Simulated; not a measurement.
# λ, α²F and ρ(T) of AlPtW in the AlB2 type, part 3 of 4

How good a conductor is AlPtW in the AlB2 type when only phonons scatter, and how much computing does the answer need?

DFT PBE, scalar-relativistic, plane waves, PAW; PAW set soft_1.

So far. Step 4 (Relaxing tightly for phonons): The largest force is now zero by symmetry and the largest stress component 2.9e-4 GPa, small enough for phonons. Step 5 (Phonons by linear response: q 2×2×2, k 4×4×6): Among the solved wavevectors the lowest mode, translations apart, is 61.9 cm⁻¹, so these are real on this k mesh. The relaxed cell has a = 4.381, c = 2.762 Å (conventional setting).

The structure was built from a prototype and need not be the compound's stable phase.

## 6. Coupling and resistivity: q 2×2×2, k 4×4×6, scattering 8×8×12

The cheapest meshes give a first estimate and the cost of a run.

input.yaml

```yaml
crystal:
  lattice:
    - [4.3805296087, -3.3842e-06, 0.0]
    - [-2.1902618736, 3.7936516153, 0.0]
    - [0.0, 0.0, 2.7617587547]
  atoms:
    - { symbol: W, position: [0.0, 0.0, 0.0] }
    - { symbol: Al, position: [0.3333333333, 0.6666666667, 0.5] }
    - { symbol: Pt, position: [0.6666666667, 0.3333333333, 0.5] }
kpoints:
  mp_grid: { grid: [4, 4, 6] }
hamiltonian:
  xc: pbe
  pseudopotentials: { kind: paw, paw: { folder: soft_1 } }
scf:
  occupations: { method: methfessel_paxton, width: 0.2 }
output:
  eigenvalues: true
phonons:
  method: dfpt
  qmesh: [2, 2, 2]
  temperatures: { t_max: 1000, t_step: 50 }
  qpath:
    path:
      - [[0.0, 0.0, 0.0], [0.5, 0.0, 0.0], [0.33333333, 0.33333333, 0.0], [0.0, 0.0, 0.0], [0.0, 0.0, 0.5], [0.5, 0.0, 0.5], [0.33333333, 0.33333333, 0.5], [0.0, 0.0, 0.5]]
      - [[0.5, 0.0, 0.5], [0.5, 0.0, 0.0]]
      - [[0.33333333, 0.33333333, 0.5], [0.33333333, 0.33333333, 0.0]]
    npoints: 10
  electrical_resistivity:
    mesh: [8, 8, 12]
    temperatures: [20.0, 50.0, 77.0, 100.0, 150.0, 200.0, 300.0, 400.0, 600.0, 800.0]
  superconductivity: { mesh: [8, 8, 12], eliashberg_equations: false }
  electron_occupations: "off"
```

Started as:

```
$ dft run input.yaml --threads 4 --pin off --max-ram 12288MiB --backend cpu --events-out ev --progress --plain --runs-dir out
```

Numbers of over 12 decimals in the logs are rounded to 6 here.

The log of the run:

```text
[...]
Crystal: 3 atoms, lattice volume = 45.895 Å³
Basis set: ecut = 420 eV, 915 PW (Γ), exchange–correlation on 60×60×40 points (8 copies of the dense FFT grid, shifted against one another)
Bands: 22, of which v1, the nominal top of the filled ones, is band 18 counted from 1 (17 counted from 0)
Symmetry: 12 space group operations
k-points: 16 of 96 (time reversal used)
[...]
SCF iter   1: F=—  HF=-23450.568714 eV  |F-HF|=—  |Δ(HF+E_count)|=         —  Δρ=1.12e-1  dr2=9.12e0  ethr=3.10e-3  ⟨swp⟩=4.3  Hψ=1322  notcnv=0
[...]
SCF iter  10: F=-23448.797677 eV  HF=-23448.797677 eV  |F-HF|=3.64e-12  |Δ(HF+E_count)|=  7.28e-12  S|Δr|=    0.00e0  Δρ=3.96e-8  dr2=6.65e-13  ethr=1.00e-12  ⟨swp⟩=5.8  Hψ=1412  notcnv=0
SCF 1 converged in 10 iterations: F = -23448.797677 eV  dr2 = 6.65e-13
[...]
SCF iter   1: F=—  HF=-23450.568714 eV  |F-HF|=—  |Δ(HF+E_count)|=         —  Δρ=1.12e-1  dr2=9.12e0  ethr=3.10e-3  ⟨swp⟩=4.3  Hψ=1322  notcnv=0
[...]
SCF iter  10: F=-23448.797677 eV  HF=-23448.797677 eV  |F-HF|=7.28e-12  |Δ(HF+E_count)|=  7.28e-12  S|Δr|=    0.00e0  Δρ=3.93e-8  dr2=6.61e-13  ethr=1.00e-12  ⟨swp⟩=2.0  Hψ=694  notcnv=0
SCF 2 converged in 10 iterations: F = -23448.797677 eV  dr2 = 6.61e-13
[...]
SCF converged after 10 iterations
[...]
Free energy (F): -23448.797677 eV
[...]
Internal energy: -23448.806902 eV  (E = F + TS)
E sigma→0 (E₀):  -23448.799983 eV
Entropy (-TS):   0.009225 eV (3.075 meV/atom)
Fermi energy:    18.636842 eV
[...]
--- Band table (eV; the first three rows and the last of 16) ---
  k-point 0: bands = [... 14 lower, 15.8227, 15.8280, 15.8280, 20.3694, 20.6514, 20.6514, 22.2339, 22.2339]
  k-point 1: bands = [... 14 lower, 16.3397, 16.9653, 16.9653, 19.4714, 19.4714, 20.5966, 23.6104, 23.8181]
  k-point 2: bands = [... 14 lower, 17.7212, 17.7212, 18.2920, 18.9763, 18.9763, 21.4491, 22.4235, 24.1044]
  k-point 15: bands = [... 14 lower, 16.2943, 16.7590, 17.2688, 18.7106, 19.1279, 21.1662, 22.4549, 22.8506]
[...]
ASR residual: 4.450e-5 → 0.000e0 eV/Å²; symmetrization residual: 2.347e-7 eV/Å²
  ASR residual per site (eV/Å²): 1.06e-5 8.57e-6 4.45e-5
  Γ frequencies (cm⁻¹): 0.00 0.00 0.00 96.83 142.29 142.29 168.49 353.43 353.43
--- Phonons (arbitrary-q DFPT): 4 irreducible q on the 2×2×2 mesh ---
[...]
interpolated dispersion: 93 rows × 9 modes
[...]
--- Electrical resistivity: potentials and phonons of a 2×2×2 supercell ---
  scattering by harmonic phonons alone, with no dipole-dipole term; scattering by other electrons, impurities, surfaces and spin disorder is left out, and so is spin–orbit coupling
  the resistivity is that of a variational response, whose dependence on the energy is improved iteratively
  at the Fermi level of each mesh (of a tensor a third of its trace):
           mesh   spin    states/(eV spin)  plasma energy (eV)         λ      λ_tr    ħω_log (meV)
         8×8×12                     1.2177              4.8603    0.4838    0.5399          14.463
          4×4×6                     1.0987              3.9291    0.4240    0.4547          14.309
  resistivity on the deck's mesh, µΩ·cm:
     T (K)       trace/3  mesh converged            xx            yy            zz    lowest order   relaxation time
     20.00     5.1566e-2              no     5.6799e-2     5.6799e-2     4.1101e-2       9.6982e-2         5.5733e-2
     50.00      1.6147e0              no      1.7728e0      1.7728e0      1.2985e0        1.9925e0          1.6113e0
     77.00      4.2899e0              no      4.6557e0      4.6557e0      3.5584e0        4.7450e0          4.2940e0
    100.00      6.7519e0              no      7.3007e0      7.3007e0      5.6543e0        7.2347e0          6.7764e0
    150.00      1.2085e1              no      1.3042e1      1.3042e1      1.0170e1        1.2678e1          1.2157e1
    200.00      1.7289e1              no      1.8634e1      1.8634e1      1.4599e1        1.8069e1          1.7404e1
    300.00      2.7378e1              no      2.9336e1      2.9336e1      2.3461e1        2.8737e1          2.7575e1
    400.00      3.7117e1              no      3.9425e1      3.9425e1      3.2501e1        3.9338e1          3.7395e1
    600.00      5.5939e1              no      5.8267e1      5.8267e1      5.1283e1        6.0612e1          5.6381e1
    800.00      7.4386e1              no      7.6122e1      7.6122e1      7.0915e1        8.2229e1          7.4973e1
  mean free path at 20 K (of a tensor a third of its trace): 2826 nm by what each carries, 1909 by the Fermi surface alone
  Hall coefficient in a weak field at 20 K (a third of the trace): 9.831e-11 m³/C (how far it moves between the two finest meshes is not known); by each state's relaxation time: 1.124e-10 m³/C; by a constant relaxation time: 3.725e-11 m³/C
[...]
the resistivity times a path that all electrons share, by the Fermi surface of the deck's mesh alone (a third of the trace): 9.840e-16 Ω·m²
  not converged in the mesh (λ; λ_tr; the resistivity at 20 K by 43.75 %; the resistivity at 50 K by 55.07 %; the resistivity at 77 K by 55.31 %; the resistivity at 100 K by 54.86 %; the resistivity at 150 K by 54.44 %; the resistivity at 200 K by 53.84 %; the resistivity at 300 K by 53.76 %; the resistivity at 400 K by 51.98 %; the resistivity at 600 K by 47.86 %; the resistivity at 800 K by 44.21 %): between neighb [...]
  vibrations of 8 cells: unjudged by the run; compare a larger repeat
  the changes of the potential over all sites missed a rigid shift's by 0.00 % (the site terms' by 0.02 %)
  between the force constants' wavevectors the phonons are obtained by Fourier interpolation alone: phonons.electron_occupations is off
--- Superconductivity: potentials and phonons of a 2×2×2 supercell ---
  pairing by harmonic phonons, in the closed forms alone; spin fluctuations are left out, and so is spin–orbit coupling
           mesh         λ    ħω_log (meV)  μ* declared at (meV)
         8×8×12    0.4838          14.463               17.759
          4×4×6    0.4240          14.309               17.778
  λ by the species' shares of the modes' patterns: W 0.2148, Al 0.0531, Pt 0.2159
  transition temperature on the deck's mesh (K), isotropic and anisotropic, restricted to the Fermi surface (FSR) and over the full bandwidth (FBW), and the last with the density of states resolved in a narrower window:
        μ*   McMillan   Allen–Dynes      iso. FSR      iso. FBW    aniso. FSR    aniso. FBW  narrow window
      0.08      2.406         2.463             -             -             -             -              -
      0.10      1.785         1.823             -             -             -             -              -
      0.12      1.263         1.288             -             -             -             -              -
      0.13      1.040         1.059             -             -             -             -              -
      0.14      0.842         0.857             -             -             -             -              -
      0.16      0.520         0.529             -             -             -             -              -
      0.20      0.142         0.144             -             -             -             -              -
  not judged without the Eliashberg equations: between neighbouring meshes, the two finest first, λ moves by 12.36 %
  vibrations of 8 cells: unjudged by the run; compare a larger repeat
[...]
```

Elapsed: 43 s, on 4 threads of AMD EPYC 9R14 (Zen 4), shared host; peak memory 0.83 GiB.

This step gave:

```yaml
resistivity_at_300_k: 27.38 μΩ cm, mean of the axes
coupling_constant_lambda: 0.4838
density_of_states_at_the_fermi_level: 1.218 states/eV a spin and cell
log_mean_phonon_energy_omega_log: 14.46 meV
transport_coupling_constant_lambda_tr: 0.5502, 0.5502, 0.5192 (xx, yy, zz)
drude_plasma_energy: 4.701, 4.701, 5.165 eV (xx, yy, zz)
resistivity_times_mean_free_path: 10.82, 10.82, 7.869 × 10⁻¹⁶ Ω m² (xx, yy, zz)
second_moment_phonon_energy_omega: 17.76 meV
```

The Eliashberg function α²F has structure finer than the step of the table below, so its rows give means over 1 meV, whole bins alone (the curve runs from 0.171 to 43.6 meV). Peaks (meV: height): α²F 12.5: 0.330, 17.6: 0.616, 36.5: 0.0898, 43.3: 0.363; α²F tr 17.6: 0.654, 36.5: 0.0893, 42.6: 0.402, 43.3: 0.400.

The Eliashberg function α²F by phonon energy; means over each step:

```
phonon energy (meV)      α²F   α²F tr
                  1   1.5e-5        0
                  2   3.1e-4   1.5e-4
                  3  0.00172   9.6e-4
                  4  0.00485  0.00329
                  5   0.0103  0.00841
                  6   0.0197   0.0183
                  7   0.0395   0.0398
                  8   0.0841   0.0947
                  9   0.0988    0.126
                 10   0.0907    0.118
                 11    0.123    0.146
                 12    0.282    0.283
                 13    0.292    0.303
                 14    0.217    0.269
                 15    0.219    0.300
                 16    0.380    0.434
                 17    0.506    0.524
                 18    0.430    0.501
                 19   0.0781   0.0924
                 20   0.0753   0.0687
                 21   0.0772   0.0592
                 22   0.0553   0.0361
                 23  0.00754  0.00783
                 24  0.00800  0.00920
                 25  0.00808   0.0101
                 26  0.00775   0.0104
                 27  0.00828   0.0116
                 28  0.00886   0.0130
                 29  0.00955   0.0146
                 30   0.0113   0.0174
                 31   0.0126   0.0190
                 32   0.0137   0.0203
                 33   0.0159   0.0230
                 34   0.0237   0.0315
                 35   0.0279   0.0322
                 36   0.0570   0.0584
                 37   0.0501   0.0471
                 38  0.00274  0.00240
                 39        0        0
                 40        0        0
                 41   2.8e-4   1.9e-4
                 42    0.145    0.173
                 43    0.299    0.326
```

By its own test the run is not converged in the mesh. λ = 0.484 and 27.4 μΩ cm at 300 K. The run's own test puts 54 % between its two finest meshes on the component of the resistivity at 300 K that moves most, so it is not converged. By the run's own test λ moves by 12 % between its two finest scattering meshes.

## 7. Coupling and resistivity: q 3×3×3, k 6×6×9, scattering 8×8×12

The next rung changes the q mesh, which sets the reach of the force constants and couplings; the k mesh of the density and its response; the phonon self-energy between the q points, now taken in.

Edit input.yaml of step 6 so:

```diff
@@ -10,3 +10,3 @@
 kpoints:
-  mp_grid: { grid: [4, 4, 6] }
+  mp_grid: { grid: [6, 6, 9] }
 hamiltonian:
@@ -20,3 +20,3 @@
   method: dfpt
-  qmesh: [2, 2, 2]
+  qmesh: [3, 3, 3]
   temperatures: { t_max: 1000, t_step: 50 }
@@ -31,3 +31,2 @@
     temperatures: [20.0, 50.0, 77.0, 100.0, 150.0, 200.0, 300.0, 400.0, 600.0, 800.0]
-  superconductivity: { mesh: [8, 8, 12], eliashberg_equations: false }
-  electron_occupations: "off"
+  superconductivity: { mesh: [8, 8, 12] }
```

The log of the run:

```text
[...]
Crystal: 3 atoms, lattice volume = 45.895 Å³
Basis set: ecut = 420 eV, 915 PW (Γ), exchange–correlation on 60×60×40 points (8 copies of the dense FFT grid, shifted against one another)
Bands: 22, of which v1, the nominal top of the filled ones, is band 18 counted from 1 (17 counted from 0)
Symmetry: 12 space group operations
k-points: 35 of 324 (time reversal used)
[...]
gaps at the Fermi level over the full bandwidth under μ* = 0.1, 0.880 K: 0.321 to 0.751 meV
[...]
not converged in the mesh (λ, the transition temperature): between neighbouring meshes, the two finest first, λ moves by 21.71 % and the anisotropic transition temperature over the full bandwidth at μ* = 0.13 by 63.57 %; converged means that the two finest part by at most 2.00 % and 5.00 %
  vibrations of 27 cells: unjudged by the run; compare a larger repeat
[...]
[key lines of the parts left out:]
SCF converged after 10 iterations
Free energy (F): -23448.756975 eV
Fermi energy:    18.625994 eV
```

Run time: 6.8 min. Hardware: 4 threads; peak memory 5.7 GiB; 26 min of CPU time.

Numbers from this step:

```yaml
zero_point_energy: 0.09883 eV/cell
highest_frequency_solved_or_plainly_interpolated: 350.8 cm⁻¹
debye_temperature_second_moment: 379 K
resistivity_at_300_k: 34.75 μΩ cm, mean of the axes
coupling_constant_lambda: 0.6056
density_of_states_at_the_fermi_level: 1.237 states/eV a spin and cell
log_mean_phonon_energy_omega_log: 12.34 meV
transport_coupling_constant_lambda_tr: 0.7343, 0.7343, 0.6536 (xx, yy, zz)
drude_plasma_energy: 4.707, 4.707, 5.358 eV (xx, yy, zz)
resistivity_times_mean_free_path: 10.84, 10.84, 7.511 × 10⁻¹⁶ Ω m² (xx, yy, zz)
second_moment_phonon_energy_omega: 15.77 meV
```

Resistivity, by row:

| T (K) | ρ_xx (μΩ cm) | ρ_yy | ρ_zz | ρ by Ziman's lowest order, mean | ρ by relaxation times, mean | within 2 % of the coarser mesh |
| --- | --- | --- | --- | --- | --- | --- |
| 20 | 0.1752 | 0.1752 | 0.07484 | 0.2649 | 0.1417 | no |
| 50 | 2.956 | 2.956 | 1.793 | 3.099 | 2.51 | no |
| 77 | 6.735 | 6.735 | 4.488 | 6.629 | 5.913 | no |
| 100 | 10.02 | 10.02 | 6.887 | 9.732 | 8.898 | no |
| 150 | 17.12 | 17.12 | 12.12 | 16.61 | 15.38 | no |
| 200 | 24.17 | 24.17 | 17.47 | 23.61 | 21.85 | no |
| 300 | 37.88 | 37.88 | 28.47 | 37.66 | 34.67 | no |
| 400 | 50.88 | 50.88 | 39.77 | 51.56 | 47.14 | no |
| 600 | 75.11 | 75.11 | 63.11 | 79.12 | 71.17 | no |
| 800 | 97.87 | 97.87 | 87.28 | 106.7 | 94.49 | no |

The run reports squared frequencies that differ by up to 48 % between the solve mesh and the fine mesh. By its own test the run is not converged in the mesh. λ = 0.606 and 34.8 μΩ cm at 300 K, against 0.484 and 27.4 in the run with q 2×2×2, k 4×4×6, scattering 8×8×12 (+25.2 % and +26.9 %). N(E_F) moves by +1.6 % and the coupling-weighted phonon energy by -11.2 %; λ goes as N/ω², which would give +28.9 % if the matrix elements stayed. The run's own test puts 38 % between its two finest meshes on the component of the resistivity at 300 K that moves most, more than that change; on the next coarser mesh the mean ρ changes by +17.7 % between the two runs, against +26.9 % on the finest. By the run's own test λ moves by 22 % between its two finest scattering meshes.

## 8. Electron–phonon run: scattering mesh 18×18×20

The next rung changes the scattering mesh, which samples the Fermi surface.

Edit input.yaml of step 7 so:

```diff
@@ -29,4 +29,4 @@
   electrical_resistivity:
-    mesh: [8, 8, 12]
+    mesh: [18, 18, 20]
     temperatures: [20.0, 50.0, 77.0, 100.0, 150.0, 200.0, 300.0, 400.0, 600.0, 800.0]
-  superconductivity: { mesh: [8, 8, 12] }
+  superconductivity: { mesh: [18, 18, 20] }
```

The log of the run:

```text
[...]
Crystal: 3 atoms, lattice volume = 45.895 Å³
Basis set: ecut = 420 eV, 915 PW (Γ), exchange–correlation on 60×60×40 points (8 copies of the dense FFT grid, shifted against one another)
Bands: 22, of which v1, the nominal top of the filled ones, is band 18 counted from 1 (17 counted from 0)
Symmetry: 12 space group operations
k-points: 35 of 324 (time reversal used)
[...]
0.13      2.474         2.545         2.223         2.232         2.637         2.634          2.630
      0.14      2.182         2.241         1.938         1.953         2.349         2.353          2.346
      0.16      1.652         1.694         1.441         1.464         1.837         1.855          1.842
      0.20      0.828         0.846         0.711         0.746         1.059         1.095          1.075
[...]
vibrations of 27 cells: unjudged by the run; compare a larger repeat
[...]
[key lines of the parts left out:]
SCF converged after 10 iterations
Free energy (F): -23448.756975 eV
Fermi energy:    18.625994 eV
```

Run time: 8.4 min. Hardware: 4 threads; peak memory 5.7 GiB.

This step gave:

```yaml
resistivity_at_300_k: 32.4 μΩ cm, mean of the axes
coupling_constant_lambda: 0.6166
density_of_states_at_the_fermi_level: 1.238 states/eV a spin and cell
log_mean_phonon_energy_omega_log: 12 meV
transport_coupling_constant_lambda_tr: 0.7319, 0.7319, 0.6166 (xx, yy, zz)
drude_plasma_energy: 4.889, 4.889, 4.881 eV (xx, yy, zz)
resistivity_times_mean_free_path: 9.589, 9.589, 8.598 × 10⁻¹⁶ Ω m² (xx, yy, zz)
second_moment_phonon_energy_omega: 15.61 meV
```

The run reports squared frequencies that differ by up to 48 % between the solve mesh and the fine mesh. By its own test the run is not converged in the mesh. λ = 0.617 and 32.4 μΩ cm at 300 K, against 0.606 and 34.8 in the run with q 3×3×3, k 6×6×9, scattering 8×8×12 (+1.8 % and -6.8 %). The run's own test puts 12 % between its two finest meshes on the component of the resistivity at 300 K that moves most, more than that change.

(Part 3 of 4 ends here.)

[Logs are printed without paths, hosts, clocks, repeated set-up lines and the standing remarks that a program may print on its own settings, such as how far it seeks lower states.]

[Hosts, paths, dates, database ids (printed as entryN), source tags and the programs' standing remarks are cut or masked in the printed files.]
